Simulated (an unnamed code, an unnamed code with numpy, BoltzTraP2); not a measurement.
# Band extrema and thermoelectric coefficients of MgTe2Pb (invented, alpha-NaFeO2 type), part 2 of 2

How do electrons and holes move in MgTe2Pb (invented, alpha-NaFeO2 type)? Find the band edges, their curvature and the transport coefficients against doping.

unnamed code; DFT PBEsol, scalar-relativistic, plane waves, PAW.

So far, gap on the ground-state mesh (eV): step 2 (a first look on a coarse mesh) 0.677; step 3 (relaxing cell and atoms) 0.140; step 4 (relaxing cell and atoms, k-mesh 9×9×9, smearing width 0.01 eV) 0.263; step 9 (k-mesh 9×9×9, smearing width 0.01 eV, other band count) 0.263.

## Step 10: Transport from the interpolated bands

The bands are interpolated by star functions and summed on a fine mesh. With rigid bands and one relaxation time τ, the Seebeck coefficient is free of τ and the conductivities scale with it.

This step: DFT PBEsol, scalar-relativistic, plane waves, PAW (unnamed code with numpy post-processing).

This step gave:

```yaml
hole_density_of_states_mass_at_300_k: 0.312 m_e, all valleys
electron_density_of_states_mass_at_300_k: 0.492 m_e, all valleys; rough where light
gap_used: 0.1462 eV
```

Rigid bands, constant relaxation time; rows that the mesh does not resolve are left out; y agrees with x. Transport, by row, the first 40 of 48 rows:

```csv
T (K),"doping (cm^-3, + holes)",mu - E_VBM (eV),S x (uV/K),S z (uV/K),sigma/tau x (1/(Ω m s)),sigma/tau z (1/(Ω m s)),kappa_e/tau x (W/(m K s)),kappa_e/tau z (W/(m K s)),S² sigma/tau x (W/(m K² s)),S² sigma/tau z (W/(m K² s)),"R_H, B along z (cm³/C)",Lorenz number (1e-8 V²/K²),conductivity mass (m_e),minority/majority carriers,mean S with tau ~ 1/DOS (uV/K)
300,-1.00e21,0.5535,-32.8,-34.5,9.49e19,1.40e20,6.82e14,1.01e15,1.02e11,1.68e11,-0.00491,2.39,0.256,2.20e-12,-16.9
300,-3.00e20,0.3793,-61.4,-70.7,3.28e19,4.37e19,2.32e14,3.05e14,1.24e11,2.19e11,-0.0155,2.34,0.232,6.20e-9,-29.3
300,-1.00e20,0.2853,-89.6,-105.5,1.25e19,1.40e19,9.32e13,1.11e14,1.00e11,1.55e11,-0.0422,2.55,0.217,7.00e-7,-20.1
300,-3.00e19,0.2077,-136.9,-143,4.08e18,4.21e18,2.79e13,3.19e13,7.64e10,8.60e10,-0.133,2.37,0.205,4.70e-5,-82.7
300,-1.00e19,0.1603,-211.5,-214.2,1.39e18,1.43e18,8.89e12,9.95e12,6.21e10,6.55e10,-0.394,2.2,0.201,8.80e-4,-159.8
300,-3.00e18,0.1224,-301.3,-300.3,4.27e17,4.41e17,3.33e12,3.98e12,3.88e10,3.97e10,-1.27,2.74,0.198,0.013,-242.5
300,-1.00e18,0.0944,-343.5,-323.4,1.64e17,1.73e17,3.09e12,4.18e12,1.94e10,1.81e10,-3,6.88,-,0.1,-245.9
300,-1.00e17,0.0678,-205.9,-128.1,8.12e16,9.60e16,4.81e12,6.22e12,3.44e9,1.58e9,-3.01,20.4,-,0.76,-26.2
300,1.00e17,0.0604,-111.7,-26.7,7.47e16,9.33e16,5.13e12,6.32e12,9.33e8,66400000,-1.5,22.8,-,0.76,60.9
300,1.00e18,0.0332,198.7,225.3,1.01e17,1.48e17,3.95e12,4.29e12,3.97e9,7.48e9,3.27,11.7,-,0.098,222.5
300,3.00e18,0.0032,237.4,226.2,2.39e17,3.60e17,2.69e12,3.15e12,1.35e10,1.84e10,1.95,3.4,0.306,0.011,193.8
300,1.00e19,-0.0411,164.7,147,7.73e17,1.11e18,5.11e12,6.52e12,2.10e10,2.40e10,0.63,2.1,0.318,6.20e-4,115
300,3.00e19,-0.1038,99.6,82.1,2.31e18,2.92e18,1.55e13,1.85e13,2.30e10,1.97e10,0.213,2.19,0.336,1.80e-5,56.8
300,1.00e20,-0.2257,52.7,37.6,7.61e18,7.47e18,5.44e13,5.15e13,2.12e10,1.06e10,0.0644,2.35,0.373,4.90e-8,20.1
300,3.00e20,-0.4106,33.2,20.8,2.13e19,1.44e19,1.56e14,1.06e14,2.35e10,6.26e9,0.0198,2.44,0.444,1.30e-11,1.6
300,1.00e21,-0.6482,42.7,56,5.87e19,3.53e19,4.71e14,3.09e14,1.07e11,1.11e11,0.00362,2.73,0.554,3.90e-16,-29.3
600,-1.00e21,0.5455,-64.1,-67.3,9.38e19,1.39e20,1.29e15,1.88e15,3.85e11,6.28e11,-0.00492,2.28,0.259,3.40e-7,-33.3
600,-3.00e20,0.3622,-113.2,-125.7,3.20e19,4.32e19,4.33e14,5.75e14,4.10e11,6.82e11,-0.0156,2.24,0.237,3.90e-5,-53.2
600,-1.00e20,0.2543,-166.5,-186.1,1.17e19,1.42e19,1.67e14,2.12e14,3.25e11,4.93e11,-0.0441,2.41,0.224,9.50e-4,-78.5
600,-3.00e19,0.1657,-234,-252.7,3.83e18,4.37e18,6.67e13,8.43e13,2.10e11,2.79e11,-0.135,3.02,0.214,0.017,-136.4
600,-1.00e19,0.1064,-259.8,-271.5,1.59e18,1.80e18,5.73e13,7.14e13,1.07e11,1.33e11,-0.285,6.22,-,0.14,-129.2
600,-3.00e18,0.0702,-199.4,-201.3,1.01e18,1.17e18,7.00e13,8.46e13,4.03e10,4.74e10,-0.289,11.7,-,0.51,-42.5
600,-1.00e18,0.0578,-154.1,-153.4,9.16e17,1.07e18,7.44e13,8.84e13,2.17e10,2.51e10,-0.221,13.6,-,0.79,-1.4
600,-1.00e17,0.0521,-129.1,-127.8,8.85e17,1.04e18,7.59e13,8.94e13,1.48e10,1.70e10,-0.175,14.3,-,0.98,17.5
600,1.00e17,0.0508,-123.3,-121.9,8.79e17,1.03e18,7.61e13,8.96e13,1.34e10,1.54e10,-0.163,14.4,-,0.98,21.6
600,1.00e18,0.045,-95.9,-94.6,8.59e17,1.02e18,7.70e13,8.98e13,7.90e9,9.08e9,-0.107,14.9,-,0.79,39.7
600,3.00e18,0.0321,-32.8,-33.5,8.46e17,1.01e18,7.68e13,8.79e13,9.12e8,1.13e9,0.0285,14.9,-,0.5,74.4
600,1.00e19,-0.0079,118.3,102.7,1.06e18,1.28e18,6.21e13,6.78e13,1.48e10,1.35e10,0.297,9.43,-,0.12,125.1
600,3.00e19,-0.081,157.4,130.3,2.36e18,2.70e18,4.68e13,4.75e13,5.86e10,4.58e10,0.198,3.17,0.345,0.011,101.7
600,1.00e20,-0.2116,103,75.9,7.50e18,7.00e18,1.07e14,9.17e13,7.96e10,4.03e10,0.0634,2.32,0.384,2.80e-4,43.9
600,3.00e20,-0.3959,69.8,51.3,2.09e19,1.42e19,3.26e14,2.39e14,1.02e11,3.76e10,0.0192,2.65,0.452,2.60e-6,5.6
600,1.00e21,-0.6237,75,100.4,5.82e19,3.78e19,9.39e14,7.15e14,3.27e11,3.80e11,0.00355,2.8,0.549,9.70e-9,-23.9
900,-1.00e21,0.5309,-92.1,-96.4,9.18e19,1.36e20,1.78e15,2.60e15,7.79e11,1.26e12,-0.00495,2.14,0.265,2.70e-5,-47.2
900,-3.00e20,0.334,-155.2,-167.8,3.09e19,4.25e19,6.09e14,8.20e14,7.45e11,1.20e12,-0.0158,2.17,0.243,0.0012,-80.4
900,-1.00e20,0.2101,-216.7,-236.1,1.13e19,1.46e19,2.77e14,3.48e14,5.31e11,8.11e11,-0.0436,2.69,0.231,0.017,-111.5
900,-3.00e19,0.1119,-237.9,-266.2,4.48e18,5.52e18,2.44e14,2.78e14,2.54e11,3.92e11,-0.0929,5.88,-,0.16,-90.5
900,-1.00e19,0.0631,-182.3,-221.7,3.07e18,3.68e18,2.89e14,3.18e14,1.02e11,1.81e11,-0.0872,10.1,-,0.5,-24.9
900,-3.00e18,0.0428,-136.9,-181.9,2.77e18,3.27e18,3.06e14,3.34e14,5.20e10,1.08e11,-0.062,11.9,-,0.81,7.9
900,-1.00e18,0.0368,-121.3,-168,2.71e18,3.18e18,3.10e14,3.38e14,3.99e10,8.96e10,-0.0518,12.4,-,0.93,17.3
900,-1.00e17,0.034,-113.9,-161.3,2.69e18,3.14e18,3.11e14,3.39e14,3.49e10,8.18e10,-0.0468,12.5,-,0.99,21.4
```

Mean of the diagonal. Table of Seebeck coefficient by p-type doping:

```csv
p-type doping (cm^-3),300 K (μV/K),600 K (μV/K),900 K (μV/K)
1.0e17,-83.4,-123,-128
1.0e18,208,-95.4,-121
3.0e18,234,-33,-104
1.0e19,159,113,-43.3
3.0e19,93.8,148,83.6
1.0e20,47.7,94,131
3.0e20,29.1,63.7,108
1.0e21,47.1,83.4,112
```

The density of states by energy, zero at the valence-band maximum; read off at these points:

```csv
energy (eV),density of states (states/eV/cell)
-1.50,3.59
-1.40,3.64
-1.32,3.70
-1.30,3.62
-1.20,3.02
-1.10,2.64
-1.00,1.63
-0.90,1.62
-0.80,1.63
-0.70,1.18
-0.60,0.395
-0.50,0.245
-0.40,0.168
-0.30,0.116
-0.20,0.08
-0.10,0.049
0.00,0.005
0.10,0
0.20,0.066
0.30,0.182
0.40,0.368
0.50,0.524
0.60,0.661
0.70,0.826
0.80,0.951
0.90,1.25
1.00,2.05
1.06,2.48
1.10,2.43
1.20,2.36
1.30,2.15
1.40,1.88
1.50,1.9
1.60,2.05
```

The hot, lightly doped rows show conduction by both carriers. Its onset is set by the gap, which a semilocal level does not get right.

Settings: bands on 18×18×18 points, 3247 star functions (5 a point), sums on 120×120×120; no shift of the gap.

The thermal density-of-states mass of electrons, 0.49 mₑ, agrees with 0.48 mₑ from the curvature and the valley count.

## Step 11: The same bands in BoltzTraP2

BoltzTraP2 reads the same dense bands, as an independent check.

This step: DFT PBEsol, scalar-relativistic, plane waves, PAW; rigid bands, constant relaxation time (BoltzTraP2 26.3.1).

Command:

```bash
$ btp2 -vv -n 2 interpolate -m 5 -e -0.1 -E 0.1 boltztrap.boltztrap
$ btp2 -vv -n 2 integrate interpolation.bt2 250:800:250
```

The job ended after 11 s (2 threads of Arm Neoverse N1, shared host; peak memory 1.7 GiB).

Resolved: 1.6 or more steps of the interpolation mesh to the thermal or Fermi wavevector, and some 400 points in the thermal shell; interpolated between the rows of .condtens and .halltens to the stated doping; y agrees with x. Transport, by row:

```csv
T (K),"doping (cm^-3, + holes)",mu - E_VBM (eV),S x (uV/K),S z (uV/K),sigma/tau x (1/(Ω m s)),sigma/tau z (1/(Ω m s)),kappa_e/tau x (W/(m K s)),kappa_e/tau z (W/(m K s)),"R_H xyz, B along z (cm³/C)",resolved by the mesh
250,-1.00e21,0.5541,-22.8,-28.9,9.37e19,1.41e20,5.77e14,8.42e14,-0.005,yes
250,-3.00e20,0.3807,-45.1,-59.8,3.40e19,4.39e19,1.92e14,2.56e14,-0.0149,no
250,-1.00e20,0.2891,-71,-88,1.23e19,1.40e19,8.37e13,9.23e13,-0.0435,no
250,-3.00e19,0.2123,-124.2,-121.3,4.02e18,4.17e18,2.31e13,2.56e13,-0.137,no
250,-1.00e19,0.1668,-182.1,-191.3,1.38e18,1.38e18,7.63e12,7.60e12,-0.401,no
250,-1.00e18,0.1071,-358.9,-352,1.46e17,1.46e17,1.13e12,1.49e12,-3.7,no
250,1.00e18,0.0234,281.1,275.2,8.01e16,1.33e17,1.20e12,1.37e12,5.46,no
250,1.00e19,-0.0453,146.8,128,7.70e17,1.13e18,4.06e12,5.74e12,0.632,no
250,3.00e19,-0.1058,87.1,69.6,2.31e18,3.00e18,1.32e13,1.59e13,0.213,no
250,1.00e20,-0.2268,40.1,33.3,7.88e18,7.46e18,4.24e13,4.39e13,0.0626,yes
250,3.00e20,-0.4124,36.5,16.7,2.16e19,1.46e19,1.25e14,8.85e13,0.0203,yes
250,1.00e21,-0.6514,38.1,46.2,5.87e19,3.49e19,3.88e14,2.47e14,0.00374,yes
500,-1.00e21,0.5488,-53.1,-56.6,9.39e19,1.40e20,1.11e15,1.61e15,-0.00494,yes
500,-3.00e20,0.3691,-95.9,-108.9,3.25e19,4.34e19,3.69e14,4.88e14,-0.0155,yes
500,-1.00e20,0.2664,-143.7,-162.7,1.20e19,1.42e19,1.44e14,1.79e14,-0.0434,no
500,-3.00e19,0.1827,-210.6,-227.5,3.87e18,4.25e18,4.88e13,6.07e13,-0.137,no
500,-1.00e19,0.1254,-268.1,-278.6,1.42e18,1.53e18,2.78e13,3.53e13,-0.36,no
500,-1.00e18,0.0668,-185.4,-164.2,5.52e17,6.34e17,3.70e13,4.55e13,-0.466,no
500,1.00e18,0.0455,-63.8,-38.5,4.86e17,5.89e17,3.97e13,4.64e13,-0.0195,no
500,1.00e19,-0.0181,172.8,157,8.63e17,1.11e18,2.56e13,2.75e13,0.485,yes
500,3.00e19,-0.0899,146.4,122.3,2.32e18,2.75e18,2.89e13,3.02e13,0.209,yes
500,1.00e20,-0.2173,86.1,63.1,7.52e18,7.15e18,8.84e13,7.77e13,0.0642,yes
500,3.00e20,-0.4024,57.1,39.1,2.10e19,1.43e19,2.65e14,1.86e14,0.0196,yes
500,1.00e21,-0.6326,65,87.1,5.86e19,3.69e19,7.91e14,5.77e14,0.00358,yes
750,-1.00e21,0.5391,-78.4,-82.3,9.28e19,1.37e20,1.56e15,2.26e15,-0.00494,yes
750,-3.00e20,0.3493,-135.1,-148.1,3.15e19,4.29e19,5.21e14,6.99e14,-0.0157,yes
750,-1.00e20,0.2336,-195.9,-215.3,1.15e19,1.44e19,2.09e14,2.67e14,-0.0442,yes
750,-3.00e19,0.1386,-249.4,-270.9,3.98e18,4.75e18,1.24e14,1.51e14,-0.12,yes
750,-1.00e19,0.0826,-220.5,-243.1,2.16e18,2.55e18,1.44e14,1.68e14,-0.161,no
750,-1.00e18,0.0473,-133.1,-158.4,1.69e18,1.98e18,1.65e14,1.88e14,-0.0951,no
750,1.00e18,0.0359,-94.2,-121,1.62e18,1.90e18,1.68e14,1.90e14,-0.0477,no
750,1.00e19,0.0012,27.5,-4.3,1.66e18,1.90e18,1.60e14,1.77e14,0.0883,yes
750,3.00e19,-0.0662,144.1,109,2.59e18,2.81e18,1.15e14,1.21e14,0.156,yes
750,1.00e20,-0.1999,125.3,94.2,7.42e18,6.72e18,1.48e14,1.28e14,0.0621,yes
750,3.00e20,-0.3833,91.3,74.2,2.06e19,1.42e19,4.21e14,3.34e14,0.0189,yes
750,1.00e21,-0.6089,88.7,117.8,5.75e19,3.89e19,1.14e15,9.22e14,0.00351,yes
```

## Step 12: What came out

- gap: 0.146 eV, indirect
- valence-band maximum: T
- conduction-band minimum: L
- electron masses (mₑ): 0.122, 0.189, 0.516
- electron valleys: 3
- hole masses (mₑ): 0.197, 0.381, 0.381
- Seebeck coefficient at 300 K, n-type 1e19 cm⁻³ (x, y, z): -212, -212, -214 µV/K
- Seebeck coefficient at 300 K, p-type 1e19 cm⁻³ (x, y, z): 165, 165, 147 µV/K

MgTe2Pb (invented, alpha-NaFeO2 type) has an indirect gap of 0.15 eV at this level, from T to L, with conductivity masses of 0.20 mₑ (from the curvature) for electrons and 0.29 mₑ for holes. The conduction valley is strongly anisotropic: its heaviest mass is 4.2 times its lightest. A second conduction valley lies only 0.141 eV higher and fills at high doping or temperature. At 1e20 cm⁻³ and 300 K the power factor over τ is larger for electrons, by a factor of 6.7; equal relaxation times are assumed, which favours heavy bands. At low doping and high temperature, carriers excited across this gap cut the Seebeck coefficient and raise the Lorenz number. Semilocal functionals usually give gaps that are too small, and light masses that are too light along with them. Spin–orbit coupling is left out, which can shift and split bands of the heavier elements. The structure was built on a prototype and is not known to exist; its stability against other structures was not tested.

[Launcher and loader lines and one remark on files are left out of these logs.]

[Logs are printed without paths, hosts, clocks, repeated set-up lines and the standing remarks that a program may print on its own settings, such as how far it seeks lower states.]

[Hosts, paths, dates, database ids (printed as entryN), source tags and the programs' standing remarks are cut or masked in the printed files.]
